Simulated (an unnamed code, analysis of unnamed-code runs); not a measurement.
## CaLa2S4 (I-42d), nudged elastic band: V_S hop (3.3 Å) (q = 0)

Wanted: path and barrier of a jump of S in CaLa2S4 (I-42d) at charge 0. The case: V_S hop (3.3 Å), in a cell of 56 host atoms with 1 S taken out.

Main program and level: unnamed code; plane-wave PAW DFT, PBEsol; nudged elastic band between two relaxed defect structures.

**1. The starting structure**

The cell holds 55 atoms: 8 Ca, 16 La and 31 S. Cell: a = 12.120 Å, b = 12.120 Å, c = 12.088 Å, α = 60.1°, β = 60.1°, γ = 59.8°. It derives from CaLa2S4 (space group I-42d). Nearest the centre at fractional (0.527, 0.600, 0.721): S34 at 1.63 Å, La15 at 2.44 Å, La22 at 2.48 Å, La18 at 2.64 Å, S46 at 3.57 Å, S26 at 3.60 Å, Ca3 at 3.64 Å, Ca8 at 3.64 Å.

The cell's shortest repeat is 12.1 Å.

**2. Relaxation of the start point, charge 0**

The ends come first: from an unrelaxed start the top is counted from too high an energy, and the barrier comes out too low. Small random displacements break the symmetry of the ideal sites, so that the defect can distort if it gains by it.

q0.start/input.yaml reads:

```yaml
crystal:
  lattice:
    - [0.0, 8.54729057, 8.59293812]
    - [8.54729057, 0.0, 8.59293812]
    - [8.54729057, 8.54729057, 0.0]
  atoms:
    - { symbol: Ca, position: [0.0, 0.0, 0.0] }
    - { symbol: Ca, position: [0.25, 0.25, 0.25] }
    - { symbol: Ca, position: [0.5, 0.5, 0.5] }
    - { symbol: Ca, position: [0.75, 0.75, 0.75] }
    - { symbol: Ca, position: [0.125, 0.625, 0.875] }
    - { symbol: Ca, position: [0.375, 0.875, 0.125] }
    - { symbol: Ca, position: [0.625, 0.125, 0.375] }
    - { symbol: Ca, position: [0.875, 0.375, 0.625] }
    - { symbol: La, position: [0.0022161, 0.6227839, 0.2477839] }
    - { symbol: La, position: [0.2522161, 0.8727839, 0.4977839] }
    - { symbol: La, position: [0.5022161, 0.1227839, 0.7477839] }
    - { symbol: La, position: [0.7522161, 0.3727839, 0.9977839] }
    - { symbol: La, position: [0.1272161, 0.2477839, 0.0022161] }
    - { symbol: La, position: [0.3772161, 0.4977839, 0.2522161] }
    - { symbol: La, position: [0.6272161, 0.7477839, 0.5022161] }
    - { symbol: La, position: [0.8772161, 0.9977839, 0.7522161] }
    - { symbol: La, position: [0.1227839, 0.5022161, 0.6272161] }
    - { symbol: La, position: [0.3727839, 0.7522161, 0.8772161] }
    - { symbol: La, position: [0.6227839, 0.0022161, 0.1272161] }
    - { symbol: La, position: [0.8727839, 0.2522161, 0.3772161] }
    - { symbol: La, position: [0.2477839, 0.1272161, 0.6227839] }
    - { symbol: La, position: [0.4977839, 0.3772161, 0.8727839] }
    - { symbol: La, position: [0.7477839, 0.6272161, 0.1227839] }
    - { symbol: La, position: [0.9977839, 0.8772161, 0.3727839] }
    - { symbol: S, position: [0.02424153, 0.27631706, 0.79831986] }
    - { symbol: S, position: [0.27424153, 0.52631706, 0.04831986] }
    - { symbol: S, position: [0.52424153, 0.77631706, 0.29831986] }
    - { symbol: S, position: [0.77424153, 0.02631706, 0.54831986] }
    - { symbol: S, position: [0.15131706, 0.39924153, 0.42331986] }
    - { symbol: S, position: [0.65131706, 0.89924153, 0.92331986] }
    - { symbol: S, position: [0.90131706, 0.14924153, 0.17331986] }
    - { symbol: S, position: [0.15112155, 0.04831986, 0.27424153] }
    - { symbol: S, position: [0.40112155, 0.29831986, 0.52424153] }
    - { symbol: S, position: [0.65112155, 0.54831986, 0.77424153] }
    - { symbol: S, position: [0.90112155, 0.79831986, 0.02424153] }
    - { symbol: S, position: [0.14924153, 0.90131706, 0.77612155] }
    - { symbol: S, position: [0.39924153, 0.15131706, 0.02612155] }
    - { symbol: S, position: [0.64924153, 0.40131706, 0.27612155] }
    - { symbol: S, position: [0.89924153, 0.65131706, 0.52612155] }
    - { symbol: S, position: [0.17331986, 0.77612155, 0.14924153] }
    - { symbol: S, position: [0.42331986, 0.02612155, 0.39924153] }
    - { symbol: S, position: [0.67331986, 0.27612155, 0.64924153] }
    - { symbol: S, position: [0.92331986, 0.52612155, 0.89924153] }
    - { symbol: S, position: [0.02612155, 0.42331986, 0.15131706] }
    - { symbol: S, position: [0.27612155, 0.67331986, 0.40131706] }
    - { symbol: S, position: [0.52612155, 0.92331986, 0.65131706] }
    - { symbol: S, position: [0.77612155, 0.17331986, 0.90131706] }
    - { symbol: S, position: [0.04831986, 0.15112155, 0.52631706] }
    - { symbol: S, position: [0.29831986, 0.40112155, 0.77631706] }
    - { symbol: S, position: [0.54831986, 0.65112155, 0.02631706] }
    - { symbol: S, position: [0.79831986, 0.90112155, 0.27631706] }
    - { symbol: S, position: [0.02631706, 0.77424153, 0.65112155] }
    - { symbol: S, position: [0.27631706, 0.02424153, 0.90112155] }
    - { symbol: S, position: [0.52631706, 0.27424153, 0.15112155] }
    - { symbol: S, position: [0.77631706, 0.52424153, 0.40112155] }
basis:
  ecutwfc: 420
  xc_grid: 2
hamiltonian:
  xc: pbesol
kpoints:
  mp_grid: { grid: [1, 1, 1], shift: [0.25, 0.25, 0.25] }
scf:
  occupations: { method: fixed }
  max_iter: 150
output:
  forces: true
relax:
  f_tol: 0.02
  max_steps: 70
  random_displacement: { amplitude: 0.03, seed: 6335 }
```

The run is started by

```console
> dft run input.yaml --threads 32 --pin off --max-ram 84787MiB --backend cuda --events-out ev --progress --plain --runs-dir out --max-vram 78GiB
```

Numbers of over 12 decimals in the logs are rounded to 6 here.

What it wrote:

```text
[... repeated set-up lines and file paths are left out, and long positions are rounded to six places ...]
The last accepted step is kept in <dir> (removed where the run ends without a failure and the disk answers)
Engine: dft, aarch64-unknown-linux-gnu
Pseudopotentials: kind: paw
Pseudopotential: Ca, paw, valence charge 10, recommended cutoff 420 eV (normal), Ca.paw
Pseudopotential: La, paw, valence charge 11, recommended cutoff 420 eV (normal), La.paw
Pseudopotential: S, paw, valence charge 6, recommended cutoff 420 eV (normal), S.paw
Functional definition: PBEsol
  exchange = pbesol_x
  correlation = pbesol_c
[...]
Crystal: 55 atoms, lattice volume = 1255.534 Å³
Basis set: ecut = 420 eV, 24517 PW (Γ), exchange–correlation on 180×180×162 points (8 copies of the dense FFT grid, shifted against one another)
Bands: 276, of which v1, the nominal top of the filled ones, is band 221 counted from 1 (220 counted from 0)
Symmetry: 1 space group operations
k-points: 1
Non-local potential: Ca, projectors of the file, l = 0: 3, l = 1: 2, l = 2: 2
Non-local potential: La, projectors of the file, l = 0: 3, l = 1: 2, l = 2: 2, l = 3: 3
Non-local potential: S, projectors of the file, l = 0: 2, l = 1: 2, l = 2: 2
PAW form: soft (Blöchl's): semilocal exchange-correlation on the pseudo side does not see the compensation charge
PAW frozen core: Ca, regenerated for the run's functional, and the local potential with it (the file was generated under x = pbe(κ = 0.804, μ = 0.219515), c = pbe(β = 0.066725))
PAW frozen core: La, regenerated for the run's functional, and the local potential with it (the file was generated under x = pbe(κ = 0.804, μ = 0.219515), c = pbe(β = 0.066725))
PAW frozen core: S, regenerated for the run's functional, and the local potential with it (the file was generated under x = pbe(κ = 0.804, μ = 0.219515), c = pbe(β = 0.066725))
PAW one-centre angular grid: Ca, 110 points (default); XC on 64 Gauss nodes
PAW one-centre angular grid: La, 590 points (default); XC on 64 Gauss nodes
PAW one-centre angular grid: S, 110 points (default); XC on 64 Gauss nodes
Initial density: superposition of atomic densities (neutral atoms: chi_scale 0, normalization atom), corrected by the library's trained network
Initial wavefunctions: pseudopotential atomic-orbital guess
[...]
Functional: x = pbesol(κ = 0.804, μ = 0.123457), c = pbesol(β = 0.046)
SCF iter   1: F=—  HF=-140482.902803 eV  |F-HF|=—  |Δ(HF+E_count)|=         —  Δρ=6.03e-3  dr2=1.15e0  ethr=1.77e-3  ⟨swp⟩=6.0  Hψ=897  notcnv=0  defer=51
preconditioner: auto → Resta (q_TF=auto, 2.293 Å⁻¹)  ε∞=4.7  [insulator: Δε(μ)=0.798 eV  Ē_g=10.152 eV  n_scr=258 (ndim 8)  ℏωp=19.5 eV  f_vac=0.000  ε∞_Penn≈4.7]
SCF iter   2: F=—  HF=-140482.700677 eV  |F-HF|=—  |Δ(HF+E_count)|=   2.02e-1  Δρ=2.74e-3  dr2=2.05e-1  ethr=2.59e-4  ⟨swp⟩=4.0  Hψ=396  notcnv=0  defer=53
[...]
SCF iter   7: F=-140482.652967 eV  HF=-140482.652967 eV  |F-HF|=4.74e-7  |Δ(HF+E_count)|=   2.94e-8  Δρ=6.74e-6  dr2=1.09e-6  ethr=2.26e-9  ⟨swp⟩=5.0  Hψ=934  notcnv=0
SCF 1 converged in 7 iterations: F = -140482.652967 eV  dr2 = 1.09e-6
  greatest PAW one-centre occupation: 0.995 electrons in one spin orbital (limit 2), on the Ca atom at site 4 (counted from 0), in its partial waves of l = 0
relax step   1: F+E_penalty+E_count = -140482.65296684 eV  Δ(F+E_penalty+E_count) = +0.000e0 eV  max|allowed force component| = 6.827e-1 eV/Å  Δτ_max = 0.0000 Å  (7 SCF iters, dr2 threshold 1.00e-5 eV, accepted)
[... the SCF cycles and remarks between the steps are left out from here to the last step ...]
relax step   2: F+E_penalty+E_count = -140482.78348668 eV  Δ(F+E_penalty+E_count) = -1.305e-1 eV  max|allowed force component| = 6.535e-1 eV/Å  Δτ_max = 0.1977 Å  (7 SCF iters, dr2 threshold 2.91e-5 eV, accepted)
relax step   3: F+E_penalty+E_count = -140482.96303891 eV  Δ(F+E_penalty+E_count) = -1.796e-1 eV  max|allowed force component| = 6.768e-2 eV/Å  Δτ_max = 0.0962 Å  (6 SCF iters, dr2 threshold 2.67e-5 eV, accepted)
relax step   4: F+E_penalty+E_count = -140482.96874479 eV  Δ(F+E_penalty+E_count) = -5.706e-3 eV  max|allowed force component| = 5.433e-2 eV/Å  Δτ_max = 0.0290 Å  (7 SCF iters, accepted)
[...]
SCF 5 converged in 6 iterations: F = -140482.970114 eV  dr2 = 2.93e-8
relax step   5: F+E_penalty+E_count = -140482.97011413 eV  Δ(F+E_penalty+E_count) = -1.369e-3 eV  max|allowed force component| = 1.160e-2 eV/Å  Δτ_max = 0.0108 Å  (6 SCF iters, accepted)
SCF converged after 6 iterations
[...]
max |Σ_I F_I| component: 2.31e-5 eV/Å
--- Relaxed structure (5 steps of the walk, 5 accepted, 0 SCFs on fresh bases) ---
  F+E_penalty+E_count = -140482.97011413 eV   max|allowed force component| = 1.160e-2 eV/Å
  atoms:
    - { symbol: Ca, position: [0.001753, -0.001031, -0.002058] }
    - { symbol: Ca, position: [0.249160, 0.249306, 0.251221] }
    - { symbol: Ca, position: [0.500468, 0.499237, 0.498665] }
    [... 4 atoms left out ...]
    - { symbol: Ca, position: [0.873894, 0.375077, 0.625602] }
    [... 6 atoms left out ...]
    - { symbol: La, position: [0.627284, 0.749907, 0.500739] }
    [... 2 atoms left out ...]
    - { symbol: La, position: [0.373117, 0.752848, 0.882278] }
    [... 3 atoms left out ...]
    - { symbol: La, position: [0.498153, 0.373289, 0.876340] }
    [... 3 atoms left out ...]
    - { symbol: S, position: [0.274873, 0.527683, 0.045629] }
    [... 7 atoms left out ...]
    - { symbol: S, position: [0.641804, 0.552479, 0.770309] }
    [... 7 atoms left out ...]
    - { symbol: S, position: [0.673639, 0.275742, 0.649754] }
    [... 3 atoms left out ...]
    - { symbol: S, position: [0.525799, 0.924293, 0.651761] }
    [... 8 atoms left out ...]
    - { symbol: S, position: [0.776029, 0.524630, 0.402025] }
```

Run time: 3.2 s. Hardware: 1 × NVIDIA GB200 with 32 threads of Arm Neoverse V2, shared host; peak memory 1.4 GiB; 12 s of CPU time.

Relaxation path:

```
step  energy less that of the first step (eV)  largest force component (eV/Å)
   1                                   0.0000                          0.6827
   2                                  -0.1305                          0.6535
   3                                  -0.3101                          0.0677
   4                                  -0.3158                          0.0543
   5                                  -0.3171                          0.0116
```

The atoms that moved most (Å, from the sites as typed, ahead of the random displacement, the mean shift of all atoms taken out):

```
atom      dx      dy      dz  length
 S36  -0.177   0.046  -0.002   0.183
 S49   0.059  -0.026   0.153   0.166
 S34   0.001  -0.115  -0.043   0.123
 Ca5   0.045  -0.002  -0.062   0.077
La18   0.048   0.044   0.009   0.066
 S27   0.021   0.031  -0.029   0.047
La22  -0.004   0.032  -0.030   0.044
La13  -0.013  -0.024   0.029   0.039
```

Neighbours of S34 at the end:

```
atom  distance (Å)
La22         2.862
 Ca8         2.891
La12         2.952
La15         2.957
La18         3.044
 Ca4         3.119
 S39         3.291
 S50         3.336
```

Numbers from this step:

```yaml
free_energy: -140482.9701 eV
r_m_s_move_of_the_farther_half_of_the_atoms: 0.01577 Å
largest_move_from_the_ideal_geometry_of_this_structure_a_common_shift_of_the_far_atoms_taken_out: 0.1831 Å
```

The relaxation gained 0.317 eV and ended with a largest force component of 0.012 eV/Å.

**3. Relaxation of the end point, charge 0**

The end point is relaxed in the same cell and settings, so that the two energies compare. Atoms more than 3.2 Å from the middle of the hop start where the first relaxation left them, the nearer ones on or close to their ideal places, with small random displacements.

q0.end/input.yaml reads:

```yaml
crystal:
  lattice:
    - [0.0, 8.54729057, 8.59293812]
    - [8.54729057, 0.0, 8.59293812]
    - [8.54729057, 8.54729057, 0.0]
  atoms:
    - { symbol: Ca, position: [0.00169177, -0.00100247, -0.0023036] }
    - { symbol: Ca, position: [0.24909861, 0.24933464, 0.25097546] }
    - { symbol: Ca, position: [0.50040672, 0.49926586, 0.49842016] }
[... 4 atom lines left out ...]
    - { symbol: Ca, position: [0.87383284, 0.37510567, 0.62535698] }
[... 6 atom lines left out ...]
    - { symbol: La, position: [0.6272161, 0.7477839, 0.5022161] }
[... 2 atom lines left out ...]
    - { symbol: La, position: [0.3727839, 0.7522161, 0.8772161] }
[... 3 atom lines left out ...]
    - { symbol: La, position: [0.4977839, 0.3772161, 0.8727839] }
[... 3 atom lines left out ...]
    - { symbol: S, position: [0.27481169, 0.52771142, 0.04538417] }
[... 7 atom lines left out ...]
    - { symbol: S, position: [0.403373, 0.65096, 0.668522] }
[... 1 atom line left out ...]
    - { symbol: S, position: [0.16206512, 0.88807283, 0.76855898] }
[... 5 atom lines left out ...]
    - { symbol: S, position: [0.6735773, 0.2757706, 0.649509] }
[... 3 atom lines left out ...]
    - { symbol: S, position: [0.52573752, 0.92432147, 0.65151609] }
[... 2 atom lines left out ...]
    - { symbol: S, position: [0.30221149, 0.41491541, 0.76933253] }
[... 5 atom lines left out ...]
    - { symbol: S, position: [0.77596743, 0.52465904, 0.40177975] }
basis:
  ecutwfc: 420
  xc_grid: 2
hamiltonian:
  xc: pbesol
kpoints:
  mp_grid: { grid: [1, 1, 1], shift: [0.25, 0.25, 0.25] }
scf:
  occupations: { method: fixed }
  max_iter: 150
output:
  forces: true
relax:
  f_tol: 0.02
  max_steps: 70
  random_displacement: { amplitude: 0.01, seed: 6335 }
```

What it wrote:

```text
[...]
Crystal: 55 atoms, lattice volume = 1255.534 Å³
Basis set: ecut = 420 eV, 24517 PW (Γ), exchange–correlation on 180×180×162 points (8 copies of the dense FFT grid, shifted against one another)
Bands: 276, of which v1, the nominal top of the filled ones, is band 221 counted from 1 (220 counted from 0)
Symmetry: 1 space group operations
k-points: 1
[...]
SCF iter   1: F=—  HF=-140482.864912 eV  |F-HF|=—  |Δ(HF+E_count)|=         —  Δρ=6.07e-3  dr2=1.19e0  ethr=1.77e-3  ⟨swp⟩=6.0  Hψ=898  notcnv=0  defer=51
[...]
SCF iter   2: F=—  HF=-140482.655783 eV  |F-HF|=—  |Δ(HF+E_count)|=   2.09e-1  Δρ=2.76e-3  dr2=2.08e-1  ethr=2.68e-4  ⟨swp⟩=3.0  Hψ=395  notcnv=0  defer=53
[...]
SCF iter   7: F=-140482.608143 eV  HF=-140482.608143 eV  |F-HF|=4.24e-7  |Δ(HF+E_count)|=   5.22e-7  Δρ=6.97e-6  dr2=1.09e-6  ethr=2.26e-9  ⟨swp⟩=5.0  Hψ=773  notcnv=0
[...]
max |Σ_I F_I| component: 2.01e-5 eV/Å
--- Relaxed structure (5 steps of the walk, 5 accepted, 0 SCFs on fresh bases) ---
  F+E_penalty+E_count = -140482.96414571 eV   max|allowed force component| = 8.808e-3 eV/Å
  atoms:
    - { symbol: Ca, position: [-0.001701, -1.1324500754048201e-5, 0.000448] }
    - { symbol: Ca, position: [0.248417, 0.249329, 0.251499] }
    - { symbol: Ca, position: [0.500886, 0.499958, 0.500031] }
    [... 4 atoms left out ...]
    - { symbol: Ca, position: [0.876502, 0.373534, 0.624151] }
    [... 6 atoms left out ...]
    - { symbol: La, position: [0.627662, 0.751963, 0.497264] }
    [... 2 atoms left out ...]
    - { symbol: La, position: [0.368472, 0.754942, 0.878018] }
    [... 3 atoms left out ...]
    - { symbol: La, position: [0.496589, 0.375127, 0.875063] }
    [... 3 atoms left out ...]
    - { symbol: S, position: [0.272929, 0.526051, 0.049084] }
    [... 7 atoms left out ...]
    - { symbol: S, position: [0.411561, 0.644581, 0.677125] }
    [... 7 atoms left out ...]
    - { symbol: S, position: [0.673080, 0.276789, 0.649335] }
    [... 3 atoms left out ...]
    - { symbol: S, position: [0.527083, 0.920568, 0.652578] }
    [... 8 atoms left out ...]
    - { symbol: S, position: [0.775962, 0.524273, 0.401332] }
[key lines of the parts left out:]
SCF converged after 6 iterations
```

Wall time 3.1 s (1 × NVIDIA GB200 with 32 threads); peak memory 1.5 GiB; 12 s of CPU time.

Relaxation path:

```
step  energy less that of the first step (eV)  largest force component (eV/Å)
   1                                   0.0000                          0.8322
   2                                  -0.2818                          0.3634
   3                                  -0.3528                          0.0520
   4                                  -0.3552                          0.0265
   5                                  -0.3560                          0.0088
```

The atoms that moved most (Å, from the sites as typed, ahead of the random displacement):

```
atom      dx      dy      dz  length
 S36   0.167  -0.064  -0.004   0.179
 S50  -0.150  -0.073  -0.004   0.167
 S39   0.050   0.020  -0.147   0.156
 S49  -0.053   0.024  -0.141   0.152
 S34   0.019   0.143   0.016   0.145
 Ca4   0.046   0.002   0.078   0.090
 Ca5  -0.043   0.007   0.061   0.075
 S47   0.018  -0.043   0.043   0.063
```

Neighbours of S34 at the end:

```
atom  distance (Å)
La15         2.865
 Ca3         2.890
La10         2.946
La22         2.955
La18         3.038
 Ca5         3.135
 S49         3.294
 S36         3.344
```

Numbers from this step:

```
free energy                                                                                       : -140482.9641 eV
r.m.s. move of the farther half of the atoms                                                      : 0.01634 Å
largest move from the ideal geometry of this structure, a common shift of the far atoms taken out : 0.1708 Å
```

The relaxation gained 0.356 eV and ended with a largest force component of 0.0088 eV/Å. The end lies 0.006 eV above the start.

[end of part 1 of 3]

[Logs are printed without paths, hosts, clocks, repeated set-up lines and the standing remarks that a program may print on its own settings, such as how far it seeks lower states.]

[Hosts, paths, dates, database ids (printed as entryN), source tags and the programs' standing remarks are cut or masked in the printed files.]
